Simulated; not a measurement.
**Pulling apart: C2, between Pd (111) faces with pyramids**

Wanted: the geometry, energy and conductance at each step of a pull.

Calculated with an electronic-structure code; DFT PBE, plane waves, PAW; relaxation of a junction, electrodes held but for their tips, in the first sound run; inputs show where later runs differ.

This is a report of a sequence of runs, with most program output left out.

## (1) The structure

The cell holds 64 atoms: 62 Pd and 2 C. Cell: a = 8.358 Å, b = 8.358 Å, c = 25.489 Å, α = 90.0°, β = 90.0°, γ = 60.0°. Electrodes: Pd (111) 3x3 face with a four-atom pyramid; the apex atoms were set 5.335 Å apart. Regions: lower lead, 31 atoms (31 Pd); bridge, 2 atoms (2 C); upper lead, 31 atoms (31 Pd). The structure is stacked along c, and the current runs across the ab planes.

## (2) Relaxing the junction, displacement 0 Å

The bridge and the electrodes' tips relax, while 54 atoms stay at the lead's spacing, so that the ends still repeat as a lead.

input.yaml

```yaml
crystal:
  lattice:
    - [8.3580021536, 0.0, 0.0]
    - [4.1790010768, 7.2382421899, 0.0]
    - [0.0, 0.0, 25.489374137]
  atoms:
    - { symbol: Pd, position: [0.722222222, 0.722222222, 0.0] }
    - { symbol: Pd, position: [0.722222222, 0.055555556, 0.0] }
    - { symbol: Pd, position: [0.722222222, 0.388888889, 0.0] }
    - { symbol: Pd, position: [0.055555556, 0.722222222, 0.0] }
    - { symbol: Pd, position: [0.055555556, 0.055555556, 0.0] }
    - { symbol: Pd, position: [0.055555556, 0.388888889, 0.0] }
    - { symbol: Pd, position: [0.388888889, 0.722222222, 0.0] }
    - { symbol: Pd, position: [0.388888889, 0.055555556, 0.0] }
[... 52 atom lines left out ...]
    - { symbol: Pd, position: [0.944444444, 0.277777778, 0.910756535] }
    - { symbol: Pd, position: [0.277777778, 0.611111111, 0.910756535] }
    - { symbol: Pd, position: [0.277777778, 0.944444444, 0.910756535] }
    - { symbol: Pd, position: [0.277777778, 0.277777778, 0.910756535] }
kpoints:
  mp_grid: { grid: [2, 2, 1] }
scf:
  occupations: { method: fermi_dirac, width: 0.1 }
hamiltonian:
  xc: pbe
relax:
  constraints:
    - { sites: [0, 1, 2, 3, 4, 5, 6, 7, 8, 9, 10, 11, 12, 13, 14, 15, 16, 17, 18, 19, 20, 21, 22, 23, 24, 25, 26, 37, 38, 39, 40, 41, 42, 43, 44, 45, 46, 47, 48, 49, 50, 51, 52, 53, 54, 55, 56, 57, 58, 59, 60, 61, 62, 63] }
  f_tol: 0.05
  max_steps: 45
```

Command:

```bash
> dft run input.yaml --threads 16 --pin off --max-ram 61440MiB --backend cuda --events-out ev --progress --plain --runs-dir out --max-vram 78GiB
```

It took 6.5 s on 1 × NVIDIA GB200 with 16 threads of Arm Neoverse V2, shared host; peak memory 1.7 GiB; 14 s of CPU time.

Relaxation path:

```csv
step,energy less that of the first step (eV),largest force component (eV/Å)
1,0.0000,3.1524
2,-0.1693,1.3810
3,-0.2659,0.3627
4,-0.2683,0.0113
5,-0.2683,0.0081
```

Forces are held to the 12 operations that the run works with; a distortion that breaks them can't arise in this run.

The atoms that moved most (Å):

```csv
atom,dx,dy,dz,length
Pd31,0.000,0.000,0.076,0.076
Pd34,0.000,0.000,-0.076,0.076
Pd37,0.000,0.048,0.052,0.071
Pd36,0.041,-0.024,0.052,0.071
Pd35,-0.041,-0.024,0.052,0.071
Pd28,0.041,0.024,-0.052,0.071
Pd29,-0.041,0.024,-0.052,0.071
Pd30,0.000,-0.048,-0.052,0.071
```

Numbers from this step:

```yaml
energy_at_zero_smearing: -432799.1230 eV
```

The largest force component on a free atom ends at 0.008 eV/Å, under the limit of 0.05. The apex atoms end 5.18 Å apart, and their nearest bridge atoms lie at 1.94 Å (Pd–C) and 1.94 Å (Pd–C).

## (3) Transmission between the leads, displacement 0 Å

This step: DFT PBE, plane waves, PAW; transmission of a junction between electrodes.

The cell is now read as a scatterer between two semi-infinite leads, named by two sites one period apart. The scattering states in its self-consistent potential are matched to the leads' states at each energy. A mesh across the current samples the surface zone of the faces.

input.yaml

```yaml
crystal:
  lattice:
    - [8.3580021536, 0.0, 0.0]
    - [4.1790010768, 7.2382421899, 0.0]
    - [0.0, 0.0, 25.489374137]
  atoms:
    - { symbol: Pd, position: [0.722222222, 0.722222222, 1.0e-10] }
    - { symbol: Pd, position: [0.722222222, 0.055555556, 1.0e-10] }
    - { symbol: Pd, position: [0.722222222, 0.388888889, 1.0e-10] }
    - { symbol: Pd, position: [0.055555556, 0.722222222, 1.0e-10] }
    - { symbol: Pd, position: [0.0555555557, 0.0555555557, 1.0e-10] }
    - { symbol: Pd, position: [0.0555555557, 0.3888888887, 1.0e-10] }
    - { symbol: Pd, position: [0.388888889, 0.722222222, 1.0e-10] }
    - { symbol: Pd, position: [0.3888888887, 0.0555555557, 1.0e-10] }
[... 52 atom lines left out ...]
    - { symbol: Pd, position: [0.944444444, 0.277777778, 0.9107565351] }
    - { symbol: Pd, position: [0.277777778, 0.611111111, 0.9107565351] }
    - { symbol: Pd, position: [0.277777778, 0.944444444, 0.9107565351] }
    - { symbol: Pd, position: [0.277777778, 0.277777778, 0.9107565351] }
kpoints:
  mp_grid: { grid: [4, 4, 1] }
scf:
  occupations: { method: fermi_dirac, width: 0.1 }
hamiltonian:
  xc: pbe
output:
  transmission:
    leads: [[55, 0]]
    e_range: [-0.42, 0.42]
    de: 0.035
    kmesh: [4, 4]
  write_potential: true
  write_density: true
  volumetric_format: npy
```

The job ended after 1.8 min (1 × NVIDIA GB200 with 16 threads; peak memory 6.6 GiB; 16 min of CPU time).

Numbers from this step:

- energy at zero smearing: -432799.2551 eV
- transmission at the energy nearest the Fermi level, one spin: 1.017
- step of the lead's Hamiltonian: 59.7 meV
- conductance of the junction: 1.131 G₀
- conductance of the bulk lead, a 3×3 cell, mean over the mesh: 11.33 G₀
- channels of the bulk lead, one spin, mean over the mesh: 10.56

Transmission, one spin against energy, zero at the Fermi level:

```csv
energy (eV),"transmission, one spin"
-0.420,1.92
-0.385,2.29
-0.350,2.75
-0.315,2.60
-0.280,2.57
-0.245,2.42
-0.210,2.04
-0.175,1.96
-0.140,1.78
-0.105,1.47
-0.070,1.15
-0.035,0.895
0.000,1.02
0.035,1.16
0.070,1.73
0.105,1.29
0.140,0.705
0.175,0.505
0.210,0.421
0.245,0.407
0.280,0.352
0.315,0.337
0.350,0.323
0.385,0.310
0.420,0.291
```

Table of open channels of the lead, one spin by energy, zero at the Fermi level:

```csv
energy (eV),"open channels of the lead, one spin"
-0.420,16
-0.385,15.8
-0.350,17.6
-0.315,17.9
-0.245,19.1
-0.210,17.2
-0.175,17.2
-0.140,18.4
-0.105,15.8
-0.070,15.6
-0.035,12.1
0.000,10.6
0.035,9.81
0.070,10.2
0.105,8.31
0.140,6.81
0.175,6.44
0.210,6.44
0.245,4.38
0.315,4.19
0.350,4.19
0.385,4.19
0.420,4.94
```

The planar mean of the electrostatic potential energy, less the Fermi level oscillates, so the rows of the table below give means over windows of 1 Å about each position, cut where the curve ends. Its maxima inside the range that stand out by 2 % of the span (Å: eV): 1.1: 1.02, 3.4: 1.11, 5.9: 2.23, 8.1: 4.23, 10.2: 5.47, 11.6: 5.45, 13.0: 5.47, 15.2: 4.22, 17.4: 2.48, 19.8: 1.10, 21.9: 0.632, 24.4: 1.01. Its minima: 2.4: -17.2, 4.5: -17.9, 6.7: -2.35, 9.1: 2.99, 11.0: 4.52, 12.3: 4.49, 14.3: 2.98, 16.6: -2.32, 18.7: -17.9, 21.0: -18, 23.2: -18.0.

Table of planar mean of the electrostatic potential energy, less the Fermi level by z; means over each step:

```csv
z (Å),"planar mean of the electrostatic potential energy, less the Fermi level (eV)"
0,-14.6
1,-2.13
2,-12.7
3,-5.35
4,-8.25
5,-9.93
6,1.01
7,-1.04
8,3.70
9,3.29
10,5.02
11,4.84
12,4.91
13,5.13
14,3.51
15,3.79
16,0.0208
17,0.277
18,-5.98
19,-11.7
20,-2.83
21,-14.1
22,-2.14
23,-13.1
24,-4.57
25,-8.12
```

By hand: the program gives 1.4479 × 10^14 S/m² over the cell's cross-section of 60.50 Å² = 6.050 × 10^-19 m², so one cell conducts 8.759 × 10^-5 S. Divided by G0 = 2e²/h = 7.748 × 10^-5 S this is 1.13 G0, a resistance of 11.4 kΩ.

The conductance is 1.13 G₀. The lead's Hamiltonian steps by 59.7 meV, which the program calls too much for a lead. The largest term of the program's error estimate is 91 %, from the steps of its leads' Hamiltonians or their offsets.

## (4) Relaxing the junction, displacement 0.3 Å

This step: DFT PBE, plane waves, PAW; relaxation of a junction, electrodes held but for their tips.

The electrodes are moved to a displacement of 0.3 Å, starting from the last relaxed geometry, with the added length put in thirds behind each tip atom and into one gap between the tips; the free atoms then relax.

The cell differs from the one that the last finished run ended in (c 25.489 → 25.789 Å).

input.yaml

```yaml
crystal:
  lattice:
    - [8.3580021536, 0.0, 0.0]
    - [4.1790010768, 7.2382421899, 0.0]
    - [0.0, 0.0, 25.789374137]
  atoms:
    - { symbol: Pd, position: [0.722222222, 0.722222222, 0.0] }
    - { symbol: Pd, position: [0.722222222, 0.055555556, 0.0] }
    - { symbol: Pd, position: [0.722222222, 0.388888889, 0.0] }
    - { symbol: Pd, position: [0.055555556, 0.722222222, 0.0] }
    - { symbol: Pd, position: [0.055555556, 0.055555556, 0.0] }
    - { symbol: Pd, position: [0.055555556, 0.388888889, 0.0] }
    - { symbol: Pd, position: [0.388888889, 0.722222222, 0.0] }
    - { symbol: Pd, position: [0.388888889, 0.055555556, 0.0] }
[... 52 atom lines left out ...]
    - { symbol: Pd, position: [0.944444444, 0.277777778, 0.911794677] }
    - { symbol: Pd, position: [0.277777778, 0.611111111, 0.911794677] }
    - { symbol: Pd, position: [0.277777778, 0.944444444, 0.911794677] }
    - { symbol: Pd, position: [0.277777778, 0.277777778, 0.911794677] }
kpoints:
  mp_grid: { grid: [2, 2, 1] }
scf:
  occupations: { method: fermi_dirac, width: 0.1 }
hamiltonian:
  xc: pbe
relax:
  constraints:
    - { sites: [0, 1, 2, 3, 4, 5, 6, 7, 8, 9, 10, 11, 12, 13, 14, 15, 16, 17, 18, 19, 20, 21, 22, 23, 24, 25, 26, 37, 38, 39, 40, 41, 42, 43, 44, 45, 46, 47, 48, 49, 50, 51, 52, 53, 54, 55, 56, 57, 58, 59, 60, 61, 62, 63] }
  f_tol: 0.05
  max_steps: 45
```

Run time: 5.9 s. Hardware: 1 × NVIDIA GB200 with 16 threads; peak memory 1.6 GiB; 14 s of CPU time.

The steps of the relaxation:

```csv
step,energy less that of the first step (eV),largest force component (eV/Å)
1,0.0000,3.6329
2,-0.1644,1.7941
3,-0.1956,0.3618
4,-0.1997,0.2416
5,-0.2004,0.0096
6,-0.2004,0.0093
```

The run keeps the 12 symmetry operations that it works with, so distortions that break them were not tested.

The atoms that moved most (Å):

```csv
atom,dx,dy,dz,length
C33,0.000,0.000,-0.048,0.048
C32,0.000,0.000,0.048,0.048
Pd31,0.000,0.000,0.023,0.023
Pd34,0.000,0.000,-0.023,0.023
Pd37,0.000,0.008,-0.018,0.020
Pd36,0.007,-0.004,-0.018,0.020
Pd35,-0.007,-0.004,-0.018,0.020
Pd29,-0.007,0.004,0.018,0.020
```

By hand: the energy changes by +0.4401 eV over 0.30 Å, a mean force of 1.467 eV/Å × 1.602 = 2.35 nN, on the relaxations' thin mesh.

The largest force component on a free atom ends at 0.009 eV/Å, under the limit of 0.05. The apex atoms end 5.24 Å apart, and their nearest bridge atoms lie at 1.97 Å (Pd–C) and 1.97 Å (Pd–C).

## (5) The open system, displacement 0.3 Å

This step: DFT PBE, plane waves, PAW; transmission of a junction between electrodes.

The transmission is computed for this geometry in the same way.

input.yaml

```yaml
crystal:
  lattice:
    - [8.3580021536, 0.0, 0.0]
    - [4.1790010768, 7.2382421899, 0.0]
    - [0.0, 0.0, 25.789374137]
  atoms:
    - { symbol: Pd, position: [0.722222222, 0.722222222, 2.0e-10] }
    - { symbol: Pd, position: [0.722222222, 0.055555556, 2.0e-10] }
    - { symbol: Pd, position: [0.722222222, 0.388888889, 2.0e-10] }
    - { symbol: Pd, position: [0.055555556, 0.722222222, 2.0e-10] }
    - { symbol: Pd, position: [0.0555555557, 0.0555555557, 2.0e-10] }
    - { symbol: Pd, position: [0.0555555557, 0.3888888887, 2.0e-10] }
    - { symbol: Pd, position: [0.388888889, 0.722222222, 2.0e-10] }
    - { symbol: Pd, position: [0.3888888887, 0.0555555557, 2.0e-10] }
[... 52 atom lines left out ...]
    - { symbol: Pd, position: [0.944444444, 0.277777778, 0.9117946772] }
    - { symbol: Pd, position: [0.277777778, 0.611111111, 0.9117946772] }
    - { symbol: Pd, position: [0.277777778, 0.944444444, 0.9117946772] }
    - { symbol: Pd, position: [0.277777778, 0.277777778, 0.9117946772] }
kpoints:
  mp_grid: { grid: [4, 4, 1] }
scf:
  occupations: { method: fermi_dirac, width: 0.1 }
hamiltonian:
  xc: pbe
output:
  transmission:
    leads: [[55, 0]]
    e_range: [-0.42, 0.42]
    de: 0.035
    kmesh: [4, 4]
  write_potential: true
  write_density: true
  volumetric_format: npy
```

Run time: 1.9 min. Hardware: 1 × NVIDIA GB200 with 16 threads; peak memory 6.5 GiB.

This step gave:

| Item | Value |
| --- | --- |
| energy at zero smearing | -432798.8090 eV |
| transmission at the energy nearest the Fermi level, one spin | 1.232 |
| step of the lead's Hamiltonian | 59.6 meV |
| conductance of the junction | 1.216 G₀ |
| conductance of the bulk lead, a 3×3 cell, mean over the mesh | 11.31 G₀ |

Transmission, one spin against energy, zero at the Fermi level:

```csv
energy (eV),"transmission, one spin"
-0.420,1.71
-0.385,2.04
-0.350,2.48
-0.315,2.40
-0.280,2.44
-0.245,2.44
-0.210,2.12
-0.175,2.05
-0.140,1.90
-0.105,1.58
-0.070,1.24
-0.035,0.996
0.000,1.23
0.035,1.25
0.070,1.53
0.105,0.828
0.140,0.584
0.175,0.472
0.210,0.418
0.245,0.391
0.280,0.360
0.315,0.341
0.350,0.321
0.385,0.302
0.420,0.279
```

The conductance is 1.22 G₀. The conductance is 1.1 times that of the last run that gave one. The lead's Hamiltonian steps by 59.6 meV, which the program calls too much for a lead. The largest term of the program's error estimate is 78 %, from the steps of its leads' Hamiltonians or their offsets.

## (6) Relaxing the junction, displacement 0.6 Å

This step: DFT PBE, plane waves, PAW; relaxation of a junction, electrodes held but for their tips.

The electrodes are moved to a displacement of 0.6 Å, starting from the last relaxed geometry, with the added length put in thirds behind each tip atom and into one gap between the tips; the free atoms then relax.

The cell differs from the one that the last finished run ended in (c 25.789 → 26.089 Å).

input.yaml

```yaml
crystal:
  lattice:
    - [8.3580021536, 0.0, 0.0]
    - [4.1790010768, 7.2382421899, 0.0]
    - [0.0, 0.0, 26.089374137]
  atoms:
    - { symbol: Pd, position: [0.722222222, 0.722222222, 0.0] }
    - { symbol: Pd, position: [0.722222222, 0.055555556, 0.0] }
    - { symbol: Pd, position: [0.722222222, 0.388888889, 0.0] }
    - { symbol: Pd, position: [0.055555556, 0.722222222, 0.0] }
    - { symbol: Pd, position: [0.055555556, 0.055555556, 0.0] }
    - { symbol: Pd, position: [0.055555556, 0.388888889, 0.0] }
    - { symbol: Pd, position: [0.388888889, 0.722222222, 0.0] }
    - { symbol: Pd, position: [0.388888889, 0.055555556, 0.0] }
[... 52 atom lines left out ...]
    - { symbol: Pd, position: [0.944444444, 0.277777778, 0.912808944] }
    - { symbol: Pd, position: [0.277777778, 0.611111111, 0.912808944] }
    - { symbol: Pd, position: [0.277777778, 0.944444444, 0.912808944] }
    - { symbol: Pd, position: [0.277777778, 0.277777778, 0.912808944] }
kpoints:
  mp_grid: { grid: [2, 2, 1] }
scf:
  occupations: { method: fermi_dirac, width: 0.1 }
hamiltonian:
  xc: pbe
relax:
  constraints:
    - { sites: [0, 1, 2, 3, 4, 5, 6, 7, 8, 9, 10, 11, 12, 13, 14, 15, 16, 17, 18, 19, 20, 21, 22, 23, 24, 25, 26, 37, 38, 39, 40, 41, 42, 43, 44, 45, 46, 47, 48, 49, 50, 51, 52, 53, 54, 55, 56, 57, 58, 59, 60, 61, 62, 63] }
  f_tol: 0.05
  max_steps: 45
```

Run time: 6.7 s. Hardware: 1 × NVIDIA GB200 with 16 threads; peak memory 1.6 GiB; 14 s of CPU time.

Step by step:

```csv
step,energy less that of the first step (eV),largest force component (eV/Å)
1,0.0000,3.5559
2,-0.1666,1.7650
3,-0.1983,0.4485
4,-0.2021,0.0331
5,-0.2021,0.0330
```

Forces are held to the 12 operations that the run works with; a distortion that breaks them can't arise in this run.

The atoms that moved most (Å):

```csv
atom,dx,dy,dz,length
C32,0.000,0.000,0.049,0.049
C33,0.000,0.000,-0.049,0.049
Pd34,0.000,0.000,-0.033,0.033
Pd31,0.000,0.000,0.033,0.033
Pd29,-0.005,0.003,0.005,0.008
Pd30,0.000,-0.006,0.005,0.008
Pd28,0.005,0.003,0.005,0.008
Pd35,-0.005,-0.003,-0.005,0.008
```

The largest force component on a free atom ends at 0.033 eV/Å, under the limit of 0.05. The apex atoms end 5.27 Å apart, and their nearest bridge atoms lie at 1.98 Å (Pd–C) and 1.98 Å (Pd–C).

## (7) Transmission between the leads, displacement 0.6 Å

This step: DFT PBE, plane waves, PAW; transmission of a junction between electrodes.

input.yaml

```yaml
crystal:
  lattice:
    - [8.3580021536, 0.0, 0.0]
    - [4.1790010768, 7.2382421899, 0.0]
    - [0.0, 0.0, 26.089374137]
  atoms:
    - { symbol: Pd, position: [0.722222222, 0.722222222, 2.0e-10] }
    - { symbol: Pd, position: [0.722222222, 0.055555556, 2.0e-10] }
    - { symbol: Pd, position: [0.722222222, 0.388888889, 2.0e-10] }
    - { symbol: Pd, position: [0.055555556, 0.722222222, 2.0e-10] }
    - { symbol: Pd, position: [0.0555555557, 0.0555555557, 2.0e-10] }
    - { symbol: Pd, position: [0.0555555557, 0.3888888887, 2.0e-10] }
    - { symbol: Pd, position: [0.388888889, 0.722222222, 2.0e-10] }
    - { symbol: Pd, position: [0.3888888887, 0.0555555557, 2.0e-10] }
[... 52 atom lines left out ...]
    - { symbol: Pd, position: [0.944444444, 0.277777778, 0.9128089442] }
    - { symbol: Pd, position: [0.277777778, 0.611111111, 0.9128089442] }
    - { symbol: Pd, position: [0.277777778, 0.944444444, 0.9128089442] }
    - { symbol: Pd, position: [0.277777778, 0.277777778, 0.9128089442] }
kpoints:
  mp_grid: { grid: [4, 4, 1] }
scf:
  occupations: { method: fermi_dirac, width: 0.1 }
hamiltonian:
  xc: pbe
output:
  transmission:
    leads: [[55, 0]]
    e_range: [-0.42, 0.42]
    de: 0.035
    kmesh: [4, 4]
  write_potential: true
  write_density: true
  volumetric_format: npy
```

Elapsed: 1.7 min, on 1 × NVIDIA GB200 with 16 threads; peak memory 6.4 GiB; 16 min of CPU time.

Table of transmission, one spin by energy, zero at the Fermi level:

```csv
energy (eV),"transmission, one spin"
-0.420,1.61
-0.385,1.83
-0.350,2.14
-0.315,1.88
-0.280,1.93
-0.245,2.02
-0.210,1.83
-0.175,1.95
-0.140,2.04
-0.105,1.77
-0.070,1.45
-0.035,1.26
0.000,1.38
0.035,1.87
0.070,0.974
0.105,0.685
0.140,0.539
0.175,0.463
0.210,0.418
0.245,0.382
0.280,0.353
0.315,0.326
0.350,0.302
0.385,0.278
0.420,0.252
```

The conductance is 1.39 G₀. The conductance is 1.1 times that of the last run that gave one. The lead's Hamiltonian steps by 59.5 meV, which the program calls too much for a lead. The largest term of the program's error estimate is 114 %, from the steps of its leads' Hamiltonians or their offsets.

## (8) Relaxing the junction, displacement 0.9 Å

This step: DFT PBE, plane waves, PAW; relaxation of a junction, electrodes held but for their tips.

The electrodes are moved to a displacement of 0.9 Å, starting from the last relaxed geometry, with the added length put in thirds behind each tip atom and into one gap between the tips; the free atoms then relax.

The cell differs from the one that the last finished run ended in (c 26.089 → 26.389 Å).

input.yaml

```yaml
crystal:
  lattice:
    - [8.3580021536, 0.0, 0.0]
    - [4.1790010768, 7.2382421899, 0.0]
    - [0.0, 0.0, 26.389374137]
  atoms:
    - { symbol: Pd, position: [0.722222222, 0.722222222, 0.0] }
    - { symbol: Pd, position: [0.722222222, 0.055555556, 0.0] }
    - { symbol: Pd, position: [0.722222222, 0.388888889, 0.0] }
    - { symbol: Pd, position: [0.055555556, 0.722222222, 0.0] }
    - { symbol: Pd, position: [0.055555556, 0.055555556, 0.0] }
    - { symbol: Pd, position: [0.055555556, 0.388888889, 0.0] }
    - { symbol: Pd, position: [0.388888889, 0.722222222, 0.0] }
    - { symbol: Pd, position: [0.388888889, 0.055555556, 0.0] }
[... 52 atom lines left out ...]
    - { symbol: Pd, position: [0.944444444, 0.277777778, 0.913800151] }
    - { symbol: Pd, position: [0.277777778, 0.611111111, 0.913800151] }
    - { symbol: Pd, position: [0.277777778, 0.944444444, 0.913800151] }
    - { symbol: Pd, position: [0.277777778, 0.277777778, 0.913800151] }
kpoints:
  mp_grid: { grid: [2, 2, 1] }
scf:
  occupations: { method: fermi_dirac, width: 0.1 }
hamiltonian:
  xc: pbe
relax:
  constraints:
    - { sites: [0, 1, 2, 3, 4, 5, 6, 7, 8, 9, 10, 11, 12, 13, 14, 15, 16, 17, 18, 19, 20, 21, 22, 23, 24, 25, 26, 37, 38, 39, 40, 41, 42, 43, 44, 45, 46, 47, 48, 49, 50, 51, 52, 53, 54, 55, 56, 57, 58, 59, 60, 61, 62, 63] }
  f_tol: 0.05
  max_steps: 45
```

It took 7.6 s on 1 × NVIDIA GB200 with 16 threads; peak memory 1.6 GiB; 15 s of CPU time.

Relaxation path:

```csv
step,energy less that of the first step (eV),largest force component (eV/Å)
1,0.0000,3.5019
2,-0.1767,1.7176
3,-0.2099,0.5858
4,-0.2138,0.0313
5,-0.2138,0.0311
```

Forces are held to the 12 operations that the run works with; a distortion that breaks them can't arise in this run.

The atoms that moved most (Å):

```csv
atom,dx,dy,dz,length
Pd34,0.000,0.000,-0.062,0.062
Pd31,0.000,0.000,0.062,0.062
C33,0.000,0.000,-0.050,0.050
C32,0.000,0.000,0.050,0.050
```

The largest force component on a free atom ends at 0.031 eV/Å, under the limit of 0.05. The apex atoms end 5.25 Å apart, and their nearest bridge atoms lie at 1.97 Å (Pd–C) and 1.97 Å (Pd–C).

(Continued in part 2 of 2.)

[Logs are printed without paths, hosts, clocks, repeated set-up lines and the standing remarks that a program may print on its own settings, such as how far it seeks lower states.]

[Hosts, paths, dates, database ids (printed as entryN), source tags and the programs' standing remarks are cut or masked in the printed files.]
